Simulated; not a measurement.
**1T-BiTeI monolayer in a perpendicular field**

Wanted: the out-of-plane response of the 1T-BiTeI monolayer. A positive field points along +c.

Method: plane-wave DFT, PBE-D3(BJ), built-in PAW.

## Step 1: Starting point

The cell holds 3 atoms: 1 I, 1 Bi and 1 Te. Its edges and angles: a = 4.377 Å, b = 4.377 Å, c = 37.426 Å, α = 90.0°, β = 90.0°, γ = 120.0°. Vacuum lies along c.

## Step 2: Relaxing the slab

The starting cell is a guess, so the in-plane lattice and the atoms are relaxed first, with the slab cut off from its images along the normal.

input.yaml

```yaml
crystal:
  lattice:
    - [4.37725, 0.0, 0.0]
    - [-2.188625, 3.7908096987, 0.0]
    - [0.0, 0.0, 37.4256481377]
  atoms:
    - { symbol: I, position: [0.6666666667, 0.3333333333, 0.4569059148] }
    - { symbol: Bi, position: [0.0, 0.0, 0.5019301871] }
    - { symbol: Te, position: [0.3333333333, 0.6666666667, 0.5430940852] }
  periodic: [true, true, false]
kpoints:
  mp_grid: { grid: [12, 12, 1] }
hamiltonian:
  xc: pbe
  dispersion: d3bj
scf:
  occupations: { method: fermi_dirac, width: 0.05 }
  convergence: { dr2_threshold: 1.0e-09 }
relax:
  f_tol: 0.004
  max_steps: 90
  cell: {}
output:
  write_potential: true
  write_density: true
  volumetric_format: npy
```

Command:

```
$ dft run input.yaml --threads 2 --pin off --max-ram 3072MiB --backend cpu --events-out ev --progress --plain --runs-dir out
```

Numbers of over 12 decimals in the logs are rounded to 6 here.

Log:

```text
Warning: relax.cell: scf.convergence.dr2_threshold = 1e-9 eV is looser than the 1.71509162412e-10 eV advised for a relaxation that steers and ends on the stress (1e-10 eV for each atom of the cell: 3, times the square of relax.cell.stress_2d_tol = 0.05 N/m over 13.2 Å (the atoms' height at the walk's start and 5 Å past either face), 3.781e-2 GPa, over a crystal's default 0.05). What an SCF threshold leaves in a stress goes as its square root, and in the free energy as the threshold itself, and one threshold admits the most on a small cell: [figures from the program's tests cut] Set scf.convergence.dr2_threshold to 1.71509162412e-10 eV or tighter. [rest of the remark cut]
Engine: dft, x86_64-unknown-linux-gnu
Pseudopotentials: kind: paw
Pseudopotential: I, paw, valence charge 17, recommended cutoff 420 eV (normal), I.paw
Pseudopotential: Bi, paw, valence charge 15, recommended cutoff 420 eV (normal), Bi.paw
Pseudopotential: Te, paw, valence charge 16, recommended cutoff 420 eV (normal), Te.paw
Functional definition: PBE
  parameter kappa = 0.804
  parameter beta = 0.066725
  exchange = pbe_x(kappa = kappa, mu = beta*pi^2/3)
  correlation = pbe_c(beta = beta)
Crystal: 3 atoms, lattice volume = 621.016 Å³
Basis set: ecut = 420 eV, 12251 PW (Γ), exchange–correlation on 60×60×512 points (8 copies of the dense FFT grid, shifted against one another)
Bands: 29, of which v1, the nominal top of the filled ones, is band 24 counted from 1 (23 counted from 0)
Symmetry: 6 space group operations
Space group: P3m1 (ITA 156), of the structure as read, at distance tolerance 8.5e-5 Å
k-points: 19 of 144 (time reversal used)
Non-local potential: I, projectors of the file, l = 0: 2, l = 1: 2, l = 2: 2, l = 3: 2
Non-local potential: Bi, projectors of the file, l = 0: 2, l = 1: 2, l = 2: 2, l = 3: 2
Non-local potential: Te, projectors of the file, l = 0: 2, l = 1: 2, l = 2: 2, l = 3: 2
PAW form: soft (Blöchl's): semilocal exchange-correlation on the pseudo side does not see the compensation charge
PAW one-centre angular grid: I, 590 points (default); XC on 64 Gauss nodes
PAW one-centre angular grid: Bi, 590 points (default); XC on 64 Gauss nodes
PAW one-centre angular grid: Te, 590 points (default); XC on 64 Gauss nodes
Initial density: superposition of atomic densities (neutral atoms: chi_scale 0, normalization atom), corrected by the library's trained network
Initial wavefunctions: pseudopotential atomic-orbital guess
Functional: x = pbe(κ = 0.804, μ = 0.219515), c = pbe(β = 0.066725)
SCF iter   1: F=—  HF=-26890.907360 eV  |F-HF|=—  |Δ(HF+E_count)|=         —  Δρ=1.21e-3  dr2=2.19e-1  ethr=1.77e-3  ⟨swp⟩=17.7  Hψ=4345  notcnv=0
preconditioner: auto → Resta (q_TF=auto, 1.781 Å⁻¹)  ε∞=1.5  [insulator: Δε(μ)=1.173 eV  Ē_g=9.213 eV  σ=0.050 eV  W_gap=1.00  n_scr=62 (ndim 8)  ℏωp=6.3 eV  f_vac=0.805  D(μ)=0.00/eV (n_scr^D=0)  ε∞_Penn≈1.5  vacuum switching on, ρ_ref=6.2e-3 e/Å³]
SCF iter   2: F=—  HF=-26891.024300 eV  |F-HF|=—  |Δ(HF+E_count)|=   1.17e-1  Δρ=3.89e-3  dr2=1.48e0  ethr=4.56e-4  ⟨swp⟩=6.4  Hψ=1471  notcnv=0  defer=15  recentre
SCF iter   3: F=—  HF=-26890.886289 eV  |F-HF|=—  |Δ(HF+E_count)|=   1.38e-1  Δρ=3.83e-4  dr2=6.68e-3  ethr=4.56e-4  ⟨swp⟩=5.6  Hψ=1320  notcnv=0  defer=15
SCF iter   4: F=—  HF=-26890.886258 eV  |F-HF|=—  |Δ(HF+E_count)|=   3.07e-5  Δρ=1.73e-4  dr2=3.96e-4  ethr=1.39e-5  ⟨swp⟩=2.8  Hψ=1056  notcnv=0  defer=15
SCF iter   5: F=—  HF=-26890.886448 eV  |F-HF|=—  |Δ(HF+E_count)|=   1.89e-4  Δρ=8.85e-5  dr2=4.53e-5  ethr=8.25e-7  ⟨swp⟩=2.8  Hψ=877  notcnv=0  defer=15
SCF iter   6: F=—  HF=-26890.886515 eV  |F-HF|=—  |Δ(HF+E_count)|=   6.77e-5  Δρ=1.83e-5  dr2=3.80e-6  ethr=9.44e-8  ⟨swp⟩=2.9  Hψ=1086  notcnv=0  defer=15
SCF iter   7: F=—  HF=-26890.886652 eV  |F-HF|=—  |Δ(HF+E_count)|=   1.37e-4  Δρ=5.76e-6  dr2=3.54e-7  ethr=7.92e-9  ⟨swp⟩=3.1  Hψ=862  notcnv=0  defer=15
SCF iter   8: F=—  HF=-26890.886652 eV  |F-HF|=—  |Δ(HF+E_count)|=   1.89e-7  Δρ=1.95e-6  dr2=2.46e-8  ethr=7.37e-10  ⟨swp⟩=3.6  Hψ=1175  notcnv=0  defer=15
SCF iter   9: F=—  HF=-26890.886652 eV  |F-HF|=—  |Δ(HF+E_count)|=   5.78e-8  Δρ=5.19e-7  dr2=2.55e-9  ethr=5.13e-11  ⟨swp⟩=3.0  Hψ=1035  notcnv=0  defer=15
SCF iter  10: F=-26890.886652 eV  HF=-26890.886652 eV  |F-HF|=1.27e-9  |Δ(HF+E_count)|=   5.68e-9  Δρ=1.86e-7  dr2=3.35e-10  ethr=2.08e-12  ⟨swp⟩=12.4  Hψ=4144  notcnv=0
SCF 1 converged in 10 iterations: F = -26890.886652 eV  dr2 = 3.35e-10
  greatest PAW one-centre occupation: 0.999 electrons in one spin orbital (limit 2), on the I atom at site 0 (counted from 0), in its partial waves of l = 2
relax step   1: F+E_penalty+E_count = -26890.88665207 eV  Δ(F+E_penalty+E_count) = +0.000e0 eV  max|allowed force component| = 1.876e0 eV/Å  Δτ_max = 0.0000 Å  P = +3.654 N/m  Ω = 621.016 Å³  fix = [c, alpha, beta]  reactions: c +0.000 N/m  (10 SCF iters, accepted)
Crystal: 3 atoms, lattice volume = 626.574 Å³
Basis set: ecut = 420 eV, 12335 PW (Γ), exchange–correlation on 60×60×512 points (8 copies of the dense FFT grid, shifted against one another)
Initial density: handed on by an earlier stage of this run
Initial wavefunctions: those handed on with the density
iter 1 solved again at ethr=2.67e-4 eV; its pass at ethr=3.10e-3 eV (dr2=1.28e-1 eV) is discarded
SCF iter   1: F=—  HF=-26891.302363 eV  |F-HF|=—  |Δ(HF+E_count)|=         —  Δρ=2.19e-3  dr2=1.37e-1  ethr=2.67e-4  ⟨swp⟩=2.4  Hψ=4214  notcnv=0
preconditioner: auto → Resta (q_TF=auto, 1.778 Å⁻¹)  ε∞=1.5  [insulator: Δε(μ)=1.393 eV  Ē_g=8.898 eV  σ=0.050 eV  W_gap=1.00  n_scr=62 (ndim 8)  ℏωp=6.3 eV  f_vac=0.795  D(μ)=0.00/eV (n_scr^D=0)  ε∞_Penn≈1.5  vacuum switching on, ρ_ref=5.7e-3 e/Å³]
SCF iter   2: F=—  HF=-26891.365596 eV  |F-HF|=—  |Δ(HF+E_count)|=   6.32e-2  Δρ=3.12e-3  dr2=9.36e-1  ethr=2.67e-4  ⟨swp⟩=6.4  Hψ=1846  notcnv=0  defer=14  recentre
SCF iter   3: F=—  HF=-26891.288530 eV  |F-HF|=—  |Δ(HF+E_count)|=   7.71e-2  Δρ=1.44e-3  dr2=2.94e-2  ethr=2.67e-4  ⟨swp⟩=5.7  Hψ=1230  notcnv=0  defer=15
SCF iter   4: F=—  HF=-26891.285742 eV  |F-HF|=—  |Δ(HF+E_count)|=   2.79e-3  Δρ=4.99e-4  dr2=1.02e-3  ethr=6.13e-5  ⟨swp⟩=2.3  Hψ=733  notcnv=0  defer=15
SCF iter   5: F=—  HF=-26891.285931 eV  |F-HF|=—  |Δ(HF+E_count)|=   1.89e-4  Δρ=2.25e-4  dr2=2.38e-4  ethr=2.13e-6  ⟨swp⟩=3.2  Hψ=1063  notcnv=0  defer=15
SCF iter   6: F=—  HF=-26891.285958 eV  |F-HF|=—  |Δ(HF+E_count)|=   2.72e-5  Δρ=1.25e-4  dr2=1.32e-4  ethr=4.95e-7  ⟨swp⟩=2.7  Hψ=1095  notcnv=0  defer=15
[...]
SCF iter   7: F=—  HF=-26891.326992 eV  |F-HF|=—  |Δ(HF+E_count)|=   3.50e-7  Δρ=9.27e-6  dr2=1.01e-6  ethr=4.14e-8  ⟨swp⟩=2.5  Hψ=779  notcnv=0  defer=13
SCF iter   8: F=—  HF=-26891.327120 eV  |F-HF|=—  |Δ(HF+E_count)|=   1.28e-4  Δρ=3.67e-6  dr2=1.30e-7  ethr=2.10e-9  ⟨swp⟩=2.7  Hψ=807  notcnv=0  defer=13
SCF iter   9: F=—  HF=-26891.327120 eV  |F-HF|=—  |Δ(HF+E_count)|=   6.05e-8  Δρ=7.33e-7  dr2=3.46e-9  ethr=2.72e-10  ⟨swp⟩=3.2  Hψ=1137  notcnv=0  defer=13
SCF iter  10: F=-26891.327120 eV  HF=-26891.327120 eV  |F-HF|=8.51e-10  |Δ(HF+E_count)|=   7.14e-9  Δρ=1.93e-7  dr2=2.28e-10  ethr=2.08e-12  ⟨swp⟩=12.5  Hψ=4235  notcnv=0
SCF 3 converged in 10 iterations: F = -26891.327120 eV  dr2 = 2.28e-10
relax step   3: F+E_penalty+E_count = -26891.32711997 eV  Δ(F+E_penalty+E_count) = -4.107e-2 eV  max|allowed force component| = 2.112e-1 eV/Å  Δτ_max = 0.1526 Å  P = -0.690 N/m  Ω = 623.430 Å³  energy of the carried Pulay correction = -6.830e-5 eV  fix = [c, alpha, beta]  reactions: c +0.000 N/m  (10 SCF iters, accepted)
[...]
relax step   4: F+E_penalty+E_count = -26891.33622282 eV  Δ(F+E_penalty+E_count) = -9.103e-3 eV  max|allowed force component| = 2.475e-2 eV/Å  Δτ_max = 0.0295 Å  P = -0.297 N/m  Ω = 618.828 Å³  energy of the carried Pulay correction = +6.212e-5 eV  fix = [c, alpha, beta]  reactions: c -0.000 N/m  (9 SCF iters, accepted)
[...]
relax step   5: F+E_penalty+E_count = -26891.33786333 eV  Δ(F+E_penalty+E_count) = -1.641e-3 eV  max|allowed force component| = 2.764e-2 eV/Å  Δτ_max = 0.0032 Å  P = -0.096 N/m  Ω = 613.987 Å³  energy of the carried Pulay correction = +2.003e-4 eV  fix = [c, alpha, beta]  reactions: c -0.000 N/m  (8 SCF iters, accepted)
[...]
relax step   6: F+E_penalty+E_count = -26891.33836276 eV  Δ(F+E_penalty+E_count) = -4.994e-4 eV  max|allowed force component| = 1.154e-2 eV/Å  Δτ_max = 0.0072 Å  P = +0.000 N/m  Ω = 610.629 Å³  energy of the carried Pulay correction = +2.968e-4 eV  fix = [c, alpha, beta]  reactions: c +0.000 N/m  (8 SCF iters, accepted)
[...]
relax step   7: F+E_penalty+E_count = -26891.33839399 eV  Δ(F+E_penalty+E_count) = -3.123e-5 eV  max|allowed force component| = 6.751e-4 eV/Å  Δτ_max = 0.0026 Å  P = -0.002 N/m  Ω = 610.282 Å³  energy of the carried Pulay correction = +3.068e-4 eV  fix = [c, alpha, beta]  reactions: c -0.000 N/m  (7 SCF iters, accepted)
Initial wavefunctions: pseudopotential atomic-orbital guess (no wavefunctions were taken with the density)
iter 1 solved again at ethr=2.51e-6 eV; its pass at ethr=3.10e-3 eV (dr2=1.20e-3 eV) is discarded
SCF iter   1: F=—  HF=-26891.337969 eV  |F-HF|=—  |Δ(HF+E_count)|=         —  Δρ=8.31e-6  dr2=8.49e-8  ethr=2.51e-6  ⟨swp⟩=4.7  Hψ=5772  notcnv=0
eigensolver tolerance schedule: the retry pair's looser diagonalisation over-reported the residual by 14170.77 of it (diagonalisation noise at an unbounded share of the residual, at the tolerance the schedule requests for it); recorded, not acted on — ethr = c·dr2/N_el stays at c = 1.0e-1
preconditioner: auto → Resta (q_TF=auto, 1.786 Å⁻¹)  ε∞=1.5  [insulator: Δε(μ)=1.627 eV  Ē_g=8.758 eV  σ=0.050 eV  W_gap=1.00  n_scr=62 (ndim 8)  ℏωp=6.4 eV  f_vac=0.790  D(μ)=0.00/eV (n_scr^D=0)  ε∞_Penn≈1.5  vacuum switching on, ρ_ref=5.6e-3 e/Å³]
SCF iter   2: F=—  HF=-26891.338097 eV  |F-HF|=—  |Δ(HF+E_count)|=   1.28e-4  Δρ=3.74e-6  dr2=1.60e-8  ethr=1.77e-10  ⟨swp⟩=6.1  Hψ=2052  notcnv=0
SCF iter   3: F=—  HF=-26891.338097 eV  |F-HF|=—  |Δ(HF+E_count)|=   1.46e-8  Δρ=1.14e-6  dr2=8.70e-9  ethr=3.34e-11  ⟨swp⟩=2.9  Hψ=1118  notcnv=0
SCF iter   4: F=—  HF=-26891.338097 eV  |F-HF|=—  |Δ(HF+E_count)|=   6.83e-9  Δρ=8.76e-7  dr2=6.95e-8  ethr=1.81e-11  ⟨swp⟩=3.0  Hψ=1104  notcnv=0  recentre
SCF iter   5: F=—  HF=-26891.338097 eV  |F-HF|=—  |Δ(HF+E_count)|=   5.46e-9  Δρ=5.96e-7  dr2=7.05e-9  ethr=1.81e-11  ⟨swp⟩=3.6  Hψ=1152  notcnv=0
SCF iter   6: F=-26891.338097 eV  HF=-26891.338097 eV  |F-HF|=4.44e-10  |Δ(HF+E_count)|=  2.29e-10  Δρ=2.54e-7  dr2=3.81e-10  ethr=2.08e-12  ⟨swp⟩=16.4  Hψ=4642  notcnv=0
SCF 8 converged in 6 iterations: F = -26891.338097 eV  dr2 = 3.81e-10
relax step   8: F+E_penalty+E_count = -26891.33809690 eV  Δ(F+E_penalty+E_count) = +2.971e-4 eV  max|allowed force component| = 6.843e-4 eV/Å  Δτ_max = 0.0000 Å  P = -0.003 N/m  Ω = 610.282 Å³  fix = [c, alpha, beta]  reactions: c -0.000 N/m  stress off target by 3.18e-3 N/m on what of the cell is left free  SCF on the basis re-selected at this cell (its energy is not comparable with the rows above)  (6 SCF iters)
basis re-selected at this cell: Δ(F+E_penalty+E_count) = +2.971e-4 eV, ΔP = -0.001 N/m vs the last step (what re-selecting the basis moved, of the pressure what is left beyond the Pulay correction that the steps carried, after the strain that the cell walked since its last selection, with what the two solves' SCF thresholds leave and, on support functions, any second-order correction that the steps lacked; it is no m [...]
WARN: The output density's exchange-correlation potential varies sharply where the density is thin. Do not read a vacuum level from v_tot or v_xc, or from such a field of the output density. On a cell that repeats whose density bears no net charge and no dipole along the vacuum's axis use v_es (v_loc + v_h of the components); under efield.dipole_correction with no amplitude use v_es + v_field, which holds any externa [...]
SCF converged after 6 iterations
Free energy (F): -26891.338097 eV
Harris-Foulkes:  -26891.338097 eV  (|F-HF|=4.44e-10)
Internal energy: -26891.338097 eV  (E = F + TS)
E sigma→0 (E₀):  -26891.338097 eV
Fermi energy:    -4.854485 eV
--- Per-component energies (eV) ---
  E_band       = -1382.780331
  E_kinetic    = 669.550434
  E_local      = -100010.849706  (includes V_loc(G=0)·N_el)
  E_nonlocal   = 160.196188
  E_hartree    = 49628.182162
  E_xc         = -403.591682
  E_vxc        = -376.552934  (∫ρ·V_xc dr)
  E_paw        = -20140.779291  (= ΣΔE_a)
  E_vpaw       = -1081.489599  (= ΣTr[D̂ρ^β])
  E_aug_tail   = -0.000626  (compensation charges beyond the density's cutoff)
  E_ewald      = 43206.780038
  E_disp       = -0.825615  (pairwise vdW)
  E_smearing   = -0.000000  (= −TS)
  E_closure    = -0.000000  (closes the sum)
  Σ components = -26891.338097   (vs F -26891.338097, Δ=0.00e0)
--- Forces (eV/Å), atoms counted from 1 ---
  atom   1  I      0.00000000     0.00000000     0.00015088
  atom   2  Bi    -0.00000000     0.00000000    -0.00068428
  atom   3  Te     0.00000000    -0.00000000     0.00053347
  max |Σ_I F_I| component: 7.53e-8 eV/Å
--- 2D stress c σ (N/m, compression-positive) ---
       -0.003184       0.000000       0.000000
        0.000000      -0.003184      -0.000000
        0.000000      -0.000000      -0.000000
  P = ½ c Tr σ = -0.0032 N/m
--- Band table (eV; the first three rows and the last of 19) ---
  k-point 0: bands = [... 20 lower, -6.7467, -6.1956, -6.1028, -6.1028, -4.1007, -3.4447, -3.4447, -0.7160, ... 1 higher]
  k-point 1: bands = [... 20 lower, -6.8762, -6.4769, -6.1105, -5.8479, -3.8370, -3.4070, -3.3342, -0.6108, ... 1 higher]
  k-point 2: bands = [... 20 lower, -7.1649, -6.8599, -6.1641, -5.7736, -3.7133, -3.0792, -2.8845, -0.4187, ... 1 higher]
  k-point 18: bands = [... 20 lower, -8.7758, -6.9956, -6.8613, -6.3242, -2.9234, -2.4390, -2.0557, 1.0897, ... 1 higher]
  the weakly bound empty levels are not read free of the cell's end (no_gap_told)
--- Relaxed structure (7 steps of the walk, 7 accepted, 1 SCFs on fresh bases) ---
  F+E_penalty+E_count = -26891.33809690 eV   max|allowed force component| = 6.843e-4 eV/Å   (the final SCF, on the basis selected at the relaxed cell)
  cell:  # Å, volume = 610.2822 Å³
    - [4.339257, 0.0, 0]
    - [-2.169629, 3.757907, 0]
    - [0, 0, 37.4256481377]
  atoms:
    - { symbol: I, position: [0.666667, 0.333333, 0.448067] }
    - { symbol: Bi, position: [0, 0, 0.503777] }
    - { symbol: Te, position: [0.333333, 0.666667, 0.550086] }
```

Elapsed: 96 s, on 2 threads of Intel Xeon Platinum 8488C (Sapphire Rapids), shared host; peak memory 0.95 GiB.

Step by step:

```csv
step,energy less that of the first step (eV),largest force component (eV/Å),volume (Å³)
1,0.0000,1.8757,621.02
2,-0.3994,0.5876,626.57
3,-0.4405,0.2112,623.43
4,-0.4496,0.0248,618.83
5,-0.4512,0.0276,613.99
6,-0.4517,0.0115,610.63
7,-0.4517,0.0007,610.28
8*,-0.4514,0.0007,610.28
```

Relaxation steps marked * repeat the geometry before them on a plane-wave basis chosen anew for their cell, so energy and pressure can jump there.

Forces are held to the 6 operations that the run works with; a distortion that breaks them can't arise in this run.

```csv
cell as run,before,after,change
a (Å),4.377,4.339,-0.9 %
b (Å),4.377,4.339,-0.9 %
```

The atoms that moved most (Å, along periodic axes as changes of fractional coordinates times the final cell, across vacuum about the mean position):

```csv
atom,dx,dy,dz,length
I1,0.000,0.000,-0.331,0.331
Te3,0.000,0.000,0.262,0.262
Bi2,0.000,0.000,0.069,0.069
```

The relaxed structure:

```
I Bi Te
1.0
     4.33926    0.00000    0.00000
    -2.16963    3.75791    0.00000
     0.00000    0.00000   37.42565
I Bi Te
1 1 1
Cartesian
  2.1696 1.2526 16.7692
  0.0000 0.0000 18.8542
  0.0000 2.5053 20.5873
```

The lattice constant a goes from 4.377 to 4.339 Å.

(Part 1 of 2 ends here.)

[Logs are printed without paths, hosts, clocks, repeated set-up lines and the standing remarks that a program may print on its own settings, such as how far it seeks lower states.]

[Hosts, paths, dates, database ids (printed as entryN), source tags and the programs' standing remarks are cut or masked in the printed files.]

[Maps of the electrostatic potential energy from the program leave out the sawtooth potential of an applied field or a dipole correction, so their vacuum need not be flat; planar profiles and work functions include it.]
